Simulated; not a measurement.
**Stack of 1T-IrSeTe under F-SiSi-F chair, unshifted in a perpendicular field**

Aim: how the stack of 1T-IrSeTe under F-SiSi-F chair, unshifted screens a field along its normal, and what the field does to its bands. A positive field points along +c.

Calculated with an electronic-structure code; plane-wave DFT, PBE-D3(BJ), built-in PAW, in the first sound run; inputs show where later runs differ.

### Step 1. The starting structure

The cell holds 7 atoms: 1 Te, 1 Ir, 1 Se, 2 F and 2 Si. Its edges and angles: a = 3.674 Å, b = 3.674 Å, c = 27.903 Å, α = 90.0°, β = 90.0°, γ = 120.0°. Regions: layer 1: 1T-IrSeTe, 3 atoms (1 Te, 1 Ir and 1 Se); layer 2: F-SiSi-F chair, 4 atoms (2 F and 2 Si). Vacuum lies along c.

### Step 2. Relaxation

The starting cell is a guess, so the in-plane lattice and the atoms are relaxed first, with the slab cut off from its images along the normal. The program lengthens the vector along the normal by itself, so c and the volume that it reports differ from the typed ones.

input.yaml

```yaml
crystal:
  lattice:
    - [3.6741535, 0.0, 0.0]
    - [-1.83707675, 3.1819102684, 0.0]
    - [0.0, 0.0, 27.9028290188]
  atoms:
    - { symbol: Te, position: [0.6666666667, 0.3333333333, 0.3225479393] }
    - { symbol: Ir, position: [0.0, 0.0, 0.3802960036] }
    - { symbol: Se, position: [0.3333333333, 0.6666666667, 0.4265814413] }
    - { symbol: F, position: [0.6666666667, 0.3333333333, 0.5305135551] }
    - { symbol: Si, position: [0.6666666667, 0.3333333333, 0.5907225037] }
    - { symbol: Si, position: [0.3333333333, 0.6666666667, 0.6172431121] }
    - { symbol: F, position: [0.3333333333, 0.6666666667, 0.6774520607] }
  periodic: [true, true, false]
kpoints:
  mp_grid: { grid: [12, 12, 1] }
hamiltonian:
  xc: pbe
  dispersion: d3bj
scf:
  occupations: { method: fermi_dirac, width: 0.05 }
  convergence: { dr2_threshold: 1.0e-09 }
relax:
  f_tol: 0.004
  max_steps: 90
  cell: {}
output:
  write_potential: true
  write_density: true
  volumetric_format: npy
```

Run with:

```console
$ dft run input.yaml --threads 4 --pin off --max-ram 6144MiB --backend cpu --events-out ev --progress --plain --runs-dir out
```

Numbers of over 12 decimals in the logs are rounded to 6 here.

The log of the run:

```text
Warning: crystal.periodic: the lattice vector that does not repeat stood 0.000° off the slab's normal, 27.903 Å along it as the deck builds it. The run solves the slab on a vector along the normal, 43.606 Å long, with every atom where it was (on the deck's vector they left 18.00 Å outside them, and the widest stretch free of ions among them is 2.90 Å). A fractional position that the run reports is one of the run's ce [...]
Warning: relax.cell: scf.convergence.dr2_threshold = 1e-9 eV is looser than the 1.76712965853e-10 eV advised for a relaxation that steers and ends on the stress (1e-10 eV for each atom of the cell: 7, times the square of relax.cell.stress_2d_tol = 0.05 N/m over 19.9 Å (the atoms' height at the walk's start and 5 Å past either face), 2.512e-2 GPa, over a crystal's default 0.05). What an SCF threshold leaves in a stress goes as its square root, and in the free energy as the threshold itself, and one threshold admits the most on a small cell: [figures from the program's tests cut] Set scf.convergence.dr2_threshold to 1.76712965853e-10 eV or tighter. [rest of the remark cut]
crystal.periodic: the lattice vector that does not repeat stood 0.000° off the slab's normal, 27.903 Å along it as the deck builds it. The run solves the slab on a vector along the normal, 43.606 Å long, with every atom where it was (on the deck's vector they left 18.00 Å outside them, and the widest stretch free of ions among them is 2.90 Å). A fractional position that the run reports is one of the run's cell, which [...]
Engine: dft, aarch64-unknown-linux-gnu
Pseudopotentials: kind: paw
Pseudopotential: Te, paw, valence charge 16, recommended cutoff 420 eV (normal), Te.paw
Pseudopotential: Ir, paw, valence charge 17, recommended cutoff 420 eV (normal), Ir.paw
Pseudopotential: Se, paw, valence charge 16, recommended cutoff 420 eV (normal), Se.paw
Pseudopotential: F, paw, valence charge 7, recommended cutoff 420 eV (normal), F.paw
Pseudopotential: Si, paw, valence charge 4, recommended cutoff 420 eV (normal), Si.paw
Functional definition: PBE
  parameter kappa = 0.804
  parameter beta = 0.066725
  exchange = pbe_x(kappa = kappa, mu = beta*pi^2/3)
  correlation = pbe_c(beta = beta)
Crystal: 7 atoms, lattice volume = 509.786 Å³
Basis set: ecut = 420 eV, 9949 PW (Γ), exchange–correlation on 50×50×600 points (8 copies of the dense FFT grid, shifted against one another)
Bands: 43, of which v1, the nominal top of the filled ones, is band 36 counted from 1 (35 counted from 0)
Symmetry: 6 space group operations
Space group: P3m1 (ITA 156), of the structure as read, at distance tolerance 8.0e-5 Å
k-points: 19 of 144 (time reversal used)
Non-local potential: Te, projectors of the file, l = 0: 2, l = 1: 2, l = 2: 2, l = 3: 2
Non-local potential: Ir, projectors of the file, l = 0: 3, l = 1: 2, l = 2: 2, l = 3: 1
Non-local potential: Se, projectors of the file, l = 0: 2, l = 1: 2, l = 2: 3, l = 3: 1
Non-local potential: F, projectors of the file, l = 0: 2, l = 1: 2, l = 2: 1
Non-local potential: Si, projectors of the file, l = 0: 2, l = 1: 2, l = 2: 2
PAW form: soft (Blöchl's): semilocal exchange-correlation on the pseudo side does not see the compensation charge
PAW one-centre angular grid: Te, 590 points (default); XC on 64 Gauss nodes
PAW one-centre angular grid: Ir, 590 points (default); XC on 64 Gauss nodes
PAW one-centre angular grid: Se, 590 points (default); XC on 64 Gauss nodes
PAW one-centre angular grid: F, 110 points (default); XC on 64 Gauss nodes
PAW one-centre angular grid: Si, 110 points (default); XC on 64 Gauss nodes
Initial density: superposition of atomic densities (neutral atoms: chi_scale 0, normalization atom), corrected by the library's trained network
Initial wavefunctions: pseudopotential atomic-orbital guess
Functional: x = pbe(κ = 0.804, μ = 0.219515), c = pbe(β = 0.066725)
SCF iter   1: F=—  HF=-27275.569986 eV  |F-HF|=—  |Δ(HF+E_count)|=         —  Δρ=3.76e-3  dr2=7.98e-1  ethr=1.77e-3  ⟨swp⟩=17.3  Hψ=5944  notcnv=0  defer=5
preconditioner: auto → LDOS  [metal: Δε(μ)=0.037 eV  Ē_g=8.563 eV  σ=0.050 eV  W_gap=0.18  n_scr=26 (ndim 8)  ℏωp=10.3 eV  f_vac=0.709  D(μ)=2.65/eV (n_scr^D=12)  β→1.0]
SCF iter   2: F=—  HF=-27275.528196 eV  |F-HF|=—  |Δ(HF+E_count)|=   4.18e-2  Δρ=1.23e-3  dr2=7.14e-2  ethr=1.12e-3  ⟨swp⟩=2.5  Hψ=1076  notcnv=0  defer=32
SCF iter   3: F=—  HF=-27275.525903 eV  |F-HF|=—  |Δ(HF+E_count)|=   2.29e-3  Δρ=7.31e-4  dr2=3.36e-3  ethr=1.01e-4  ⟨swp⟩=3.2  Hψ=1400  notcnv=0  defer=32
SCF iter   4: F=—  HF=-27275.525529 eV  |F-HF|=—  |Δ(HF+E_count)|=   3.74e-4  Δρ=4.93e-4  dr2=9.47e-4  ethr=4.74e-6  ⟨swp⟩=3.2  Hψ=1872  notcnv=0  defer=25
SCF iter   5: F=—  HF=-27275.525447 eV  |F-HF|=—  |Δ(HF+E_count)|=   8.22e-5  Δρ=8.52e-5  dr2=4.35e-5  ethr=1.33e-6  ⟨swp⟩=2.7  Hψ=1331  notcnv=0  defer=25
SCF iter   6: F=—  HF=-27275.525122 eV  |F-HF|=—  |Δ(HF+E_count)|=   3.25e-4  Δρ=2.97e-5  dr2=5.96e-6  ethr=6.12e-8  ⟨swp⟩=3.1  Hψ=1738  notcnv=0  defer=25
SCF iter   7: F=—  HF=-27275.525092 eV  |F-HF|=—  |Δ(HF+E_count)|=   3.01e-5  Δρ=1.46e-5  dr2=1.90e-6  ethr=8.39e-9  ⟨swp⟩=3.7  Hψ=1897  notcnv=0  defer=25
SCF iter   8: F=—  HF=-27275.525094 eV  |F-HF|=—  |Δ(HF+E_count)|=   2.22e-6  Δρ=6.93e-6  dr2=4.57e-7  ethr=2.68e-9  ⟨swp⟩=2.1  Hψ=1084  notcnv=0  defer=25
SCF iter   9: F=—  HF=-27275.525095 eV  |F-HF|=—  |Δ(HF+E_count)|=   1.52e-7  Δρ=2.91e-6  dr2=6.60e-8  ethr=6.44e-10  ⟨swp⟩=3.2  Hψ=1535  notcnv=0  defer=25
SCF iter  10: F=—  HF=-27275.525095 eV  |F-HF|=—  |Δ(HF+E_count)|=   5.85e-8  Δρ=1.02e-6  dr2=6.85e-9  ethr=9.29e-11  ⟨swp⟩=2.8  Hψ=1411  notcnv=0  defer=25
SCF iter  11: F=-27275.525095 eV  HF=-27275.525095 eV  |F-HF|=2.90e-8  |Δ(HF+E_count)|=   4.08e-8  Δρ=2.53e-7  dr2=4.57e-10  ethr=1.41e-12  ⟨swp⟩=12.2  Hψ=6406  notcnv=0
SCF 1 converged in 11 iterations: F = -27275.525095 eV  dr2 = 4.57e-10
  greatest PAW one-centre occupation: 1.000 electrons in one spin orbital (limit 2), on the Ir atom at site 1 (counted from 0), in its partial waves of l = 0
relax step   1: F+E_penalty+E_count = -27275.52509469 eV  Δ(F+E_penalty+E_count) = +0.000e0 eV  max|allowed force component| = 2.036e0 eV/Å  Δτ_max = 0.0000 Å  P = +7.228 N/m  Ω = 509.786 Å³  fix = [c, alpha, beta]  reactions: c +0.000 N/m  (11 SCF iters, accepted)
Crystal: 7 atoms, lattice volume = 540.449 Å³
Basis set: ecut = 420 eV, 10561 PW (Γ), exchange–correlation on 50×50×600 points (8 copies of the dense FFT grid, shifted against one another)
Initial density: handed on by an earlier stage of this run
Initial wavefunctions: those handed on with the density
[...]
relax step   6: F+E_penalty+E_count = -27275.83764222 eV  Δ(F+E_penalty+E_count) = -2.416e-4 eV  max|allowed force component| = 8.476e-3 eV/Å  Δτ_max = 0.0141 Å  P = +0.010 N/m  Ω = 556.128 Å³  energy of the carried Pulay correction = -1.629e-2 eV  fix = [c, alpha, beta]  reactions: c +0.000 N/m  (10 SCF iters, accepted)
relax step   7: F+E_penalty+E_count = -27275.83762829 eV  Δ(F+E_penalty+E_count) = +1.393e-5 eV  max|allowed force component| = 2.121e-3 eV/Å  Δτ_max = 0.0025 Å  P = -0.000 N/m  Ω = 556.193 Å³  energy of the carried Pulay correction = -1.632e-2 eV  fix = [c, alpha, beta]  reactions: c -0.000 N/m  (8 SCF iters, accepted)
relax step   8: F+E_penalty+E_count = -27275.86817879 eV  Δ(F+E_penalty+E_count) = -3.055e-2 eV  max|allowed force component| = 5.570e-3 eV/Å  Δτ_max = 0.0000 Å  P = +0.500 N/m  Ω = 556.193 Å³  fix = [c, alpha, beta]  reactions: c +0.000 N/m  stress off target by 5.00e-1 N/m on what of the cell is left free  SCF on the basis re-selected at this cell (its energy is not comparable with the rows above)  (8 SCF iters)
relax step   9: F+E_penalty+E_count = -27275.86862968 eV  Δ(F+E_penalty+E_count) = -4.509e-4 eV  max|allowed force component| = 3.298e-2 eV/Å  Δτ_max = 0.0178 Å  P = +0.176 N/m  Ω = 559.345 Å³  energy of the carried Pulay correction = -1.053e-3 eV  fix = [c, alpha, beta]  reactions: c +0.000 N/m  (8 SCF iters, accepted)
relax step  10: F+E_penalty+E_count = -27275.86828202 eV  Δ(F+E_penalty+E_count) = +3.477e-4 eV  max|allowed force component| = 1.385e-2 eV/Å  Δτ_max = 0.0072 Å  P = -0.014 N/m  Ω = 561.089 Å³  energy of the carried Pulay correction = -1.659e-3 eV  fix = [c, alpha, beta]  reactions: c -0.000 N/m  (8 SCF iters, accepted)
relax step  11: F+E_penalty+E_count = -27275.86826071 eV  Δ(F+E_penalty+E_count) = +2.131e-5 eV  max|allowed force component| = 5.274e-3 eV/Å  Δτ_max = 0.0015 Å  P = -0.004 N/m  Ω = 561.168 Å³  energy of the carried Pulay correction = -1.687e-3 eV  fix = [c, alpha, beta]  reactions: c -0.000 N/m  (7 SCF iters, accepted)
relax step  12: F+E_penalty+E_count = -27275.86826771 eV  Δ(F+E_penalty+E_count) = -6.995e-6 eV  max|allowed force component| = 2.373e-4 eV/Å  Δτ_max = 0.0002 Å  P = -0.000 N/m  Ω = 561.150 Å³  energy of the carried Pulay correction = -1.681e-3 eV  fix = [c, alpha, beta]  reactions: c -0.000 N/m  (6 SCF iters, accepted)
iter 1 solved again at ethr=8.43e-7 eV; its pass at ethr=3.10e-3 eV (dr2=5.99e-4 eV) is discarded
SCF iter   1: F=—  HF=-27275.865917 eV  |F-HF|=—  |Δ(HF+E_count)|=         —  Δρ=9.88e-5  dr2=1.99e-6  ethr=8.43e-7  ⟨swp⟩=4.9  Hψ=8572  notcnv=0
preconditioner: auto → LDOS  [metal: Δε(μ)=0.082 eV  Ē_g=8.595 eV  σ=0.050 eV  W_gap=0.35  n_scr=68 (ndim 8)  ℏωp=9.8 eV  f_vac=0.729  D(μ)=3.66/eV (n_scr^D=14)  β→1.0]
SCF iter   2: F=—  HF=-27275.870011 eV  |F-HF|=—  |Δ(HF+E_count)|=   4.09e-3  Δρ=2.36e-5  dr2=1.91e-6  ethr=2.80e-9  ⟨swp⟩=4.5  Hψ=2556  notcnv=0  defer=2
SCF iter   3: F=—  HF=-27275.869940 eV  |F-HF|=—  |Δ(HF+E_count)|=   7.02e-5  Δρ=1.18e-5  dr2=3.96e-7  ethr=2.70e-9  ⟨swp⟩=2.6  Hψ=1251  notcnv=0  defer=2
SCF iter   4: F=—  HF=-27275.869998 eV  |F-HF|=—  |Δ(HF+E_count)|=   5.77e-5  Δρ=2.48e-6  dr2=1.51e-8  ethr=5.58e-10  ⟨swp⟩=2.9  Hψ=1415  notcnv=0  defer=2
SCF iter   5: F=—  HF=-27275.870009 eV  |F-HF|=—  |Δ(HF+E_count)|=   1.06e-5  Δρ=9.87e-7  dr2=3.67e-9  ethr=2.13e-11  ⟨swp⟩=3.2  Hψ=1568  notcnv=0  defer=2
SCF iter   6: F=-27275.870010 eV  HF=-27275.870010 eV  |F-HF|=1.01e-7  |Δ(HF+E_count)|=   9.79e-7  Δρ=1.24e-7  dr2=1.35e-10  ethr=1.41e-12  ⟨swp⟩=19.6  Hψ=6896  notcnv=0
SCF 13 converged in 6 iterations: F = -27275.870010 eV  dr2 = 1.35e-10
relax step  13: F+E_penalty+E_count = -27275.87000978 eV  Δ(F+E_penalty+E_count) = -1.742e-3 eV  max|allowed force component| = 4.726e-4 eV/Å  Δτ_max = 0.0000 Å  P = +0.009 N/m  Ω = 561.150 Å³  fix = [c, alpha, beta]  reactions: c +0.000 N/m  stress off target by 9.45e-3 N/m on what of the cell is left free  SCF on the basis re-selected at this cell (its energy is not comparable with the rows above)  (6 SCF iters)
basis re-selected at this cell: Δ(F+E_penalty+E_count) = -1.742e-3 eV, ΔP = +0.010 N/m vs the last step (what re-selecting the basis moved, of the pressure what is left beyond the Pulay correction that the steps carried, after the strain that the cell walked since its last selection, with what the two solves' SCF thresholds leave and, on support functions, any second-order correction that the steps lacked; it is no m [...]
WARN: The output density's exchange-correlation potential varies sharply where the density is thin. Do not read a vacuum level from v_tot or v_xc, or from such a field of the output density. On a cell that repeats whose density bears no net charge and no dipole along the vacuum's axis use v_es (v_loc + v_h of the components); under efield.dipole_correction with no amplitude use v_es + v_field, which holds any externa [...]
SCF converged after 6 iterations
Free energy (F): -27275.870010 eV
Harris-Foulkes:  -27275.870010 eV  (|F-HF|=1.01e-7)
Internal energy: -27275.841061 eV  (E = F + TS)
E sigma→0 (E₀):  -27275.855535 eV
Entropy (-TS):   -0.028949 eV (-4.136 meV/atom)
Fermi energy:    -5.344208 eV
--- Per-component energies (eV) ---
  E_band       = -2011.885351
  E_kinetic    = 1418.877626
  E_local      = -278460.752966  (includes V_loc(G=0)·N_el)
  E_nonlocal   = -633.140529
  E_hartree    = 138497.685241
  E_xc         = -765.328852
  E_vxc        = -798.849875  (∫ρ·V_xc dr)
  E_paw        = -17225.685121  (= ΣΔE_a)
  E_vpaw       = -533.395145  (= ΣTr[D̂ρ^β])
  E_aug_tail   = 0.003376  (compensation charges beyond the density's cutoff)
  E_ewald      = 129894.025034
  E_disp       = -1.524868  (pairwise vdW)
  E_smearing   = -0.028949  (= −TS)
  E_closure    = -0.000000  (closes the sum)
  Σ components = -27275.870010   (vs F -27275.870010, Δ=0.00e0)
--- Forces (eV/Å), atoms counted from 1 ---
  atom   1  Te     0.00000000     0.00000000     0.00009664
  atom   2  Ir    -0.00000000    -0.00000000    -0.00005825
  atom   3  Se    -0.00000000    -0.00000000     0.00001297
  atom   4  F      0.00000000     0.00000000    -0.00005960
  atom   5  Si     0.00000000     0.00000000     0.00001795
  atom   6  Si    -0.00000000    -0.00000000    -0.00038867
  atom   7  F      0.00000000    -0.00000000     0.00048825
  max |Σ_I F_I| component: 1.09e-4 eV/Å
--- 2D stress c σ (N/m, compression-positive) ---
        0.009451      -0.000000      -0.000000
       -0.000000       0.009451      -0.000000
       -0.000000      -0.000000       0.000000
  P = ½ c Tr σ = 0.0095 N/m
--- Band table (eV; the first three rows and the last of 19) ---
  k-point 0: bands = [... 32 lower, -5.9531, -5.7714, -5.3361, -5.3361, -5.1604, -2.2073, -2.2073, -1.9980, ... 3 higher]
  k-point 1: bands = [... 32 lower, -6.0896, -5.9372, -5.3272, -5.3025, -4.8212, -2.6050, -2.3175, -2.1617, ... 3 higher]
  k-point 2: bands = [... 32 lower, -6.3945, -5.9405, -5.3150, -5.1508, -4.6120, -3.4277, -2.6681, -2.4206, ... 3 higher]
  k-point 18: bands = [... 32 lower, -8.0773, -6.9121, -6.2087, -5.6702, -4.0305, -2.6875, -1.6469, -1.6234, ... 3 higher]
  the weakly bound empty levels are not read free of the cell's end (no_gap_told)
--- Relaxed structure (11 steps of the walk, 11 accepted, 2 SCFs on fresh bases) ---
  F+E_penalty+E_count = -27275.87000978 eV   max|allowed force component| = 4.726e-4 eV/Å   (the final SCF, on the basis selected at the relaxed cell)
  cell:  # Å, volume = 561.1499 Å³
    - [3.854808, 0, 0]
    - [-1.927404, 3.338361, 0]
    - [0, 0, 43.605658]
  atoms:
    - { symbol: Te, position: [0.666667, 0.333333, 0.218633] }
    - { symbol: Ir, position: [1.72688304690883e-17, 4.933951562596661e-18, 0.253076] }
    - { symbol: Se, position: [0.333333, 0.666667, 0.278990] }
    - { symbol: F, position: [0.666667, 0.333333, 0.333758] }
    - { symbol: Si, position: [0.666667, 0.333333, 0.371182] }
    - { symbol: Si, position: [0.333333, 0.666667, 0.387868] }
    - { symbol: F, position: [0.333333, 0.666667, 0.425131] }
```

Wall time 7.6 min (4 threads of Arm Neoverse N1, shared host); peak memory 1.2 GiB; 21 min of CPU time.

This run has no spin polarisation although its electron count is odd.

The steps of the relaxation:

```csv
step,energy less that of the first step (eV),largest force component (eV/Å),volume (Å³)
1,0.0000,2.0362,509.79
2,-0.2275,1.1534,540.45
3,-0.2995,0.2583,551.78
4,-0.3107,0.1318,555.82
5,-0.3123,0.0324,556.16
6,-0.3125,0.0085,556.13
7,-0.3125,0.0021,556.19
8*,-0.3431,0.0056,556.19
9,-0.3435,0.0330,559.35
10,-0.3432,0.0138,561.09
11,-0.3432,0.0053,561.17
12,-0.3432,0.0002,561.15
13*,-0.3449,0.0005,561.15
```

Relaxation steps marked * repeat the geometry before them on a plane-wave basis chosen anew for their cell, so energy and pressure can jump there.

The run keeps the 6 symmetry operations that it works with, so distortions that break them were not tested.

```csv
cell as run,before,after,change
a (Å),3.674,3.855,+4.9 %
b (Å),3.674,3.855,+4.9 %
```

The atoms that moved most (Å, along periodic axes as changes of fractional coordinates times the final cell, across vacuum about the mean position):

```csv
atom,dx,dy,dz,length
Te1,0.000,0.000,0.534,0.534
Ir2,0.000,0.000,0.424,0.424
F7,0.000,0.000,-0.365,0.365
Si6,0.000,0.000,-0.310,0.310
Si5,0.000,0.000,-0.297,0.297
Se3,0.000,0.000,0.263,0.263
F4,0.000,0.000,-0.249,0.249
```

Numbers from this step:

- energy at zero smearing: -27275.8555 eV

The lattice constant a goes from 3.674 to 3.855 Å.

[end of part 1 of 4]

[Logs are printed without paths, hosts, clocks, repeated set-up lines and the standing remarks that a program may print on its own settings, such as how far it seeks lower states.]

[Hosts, paths, dates, database ids (printed as entryN), source tags and the programs' standing remarks are cut or masked in the printed files.]

[Maps of the electrostatic potential energy from the program leave out the sawtooth potential of an applied field or a dipole correction, so their vacuum need not be flat; planar profiles and work functions include it.]
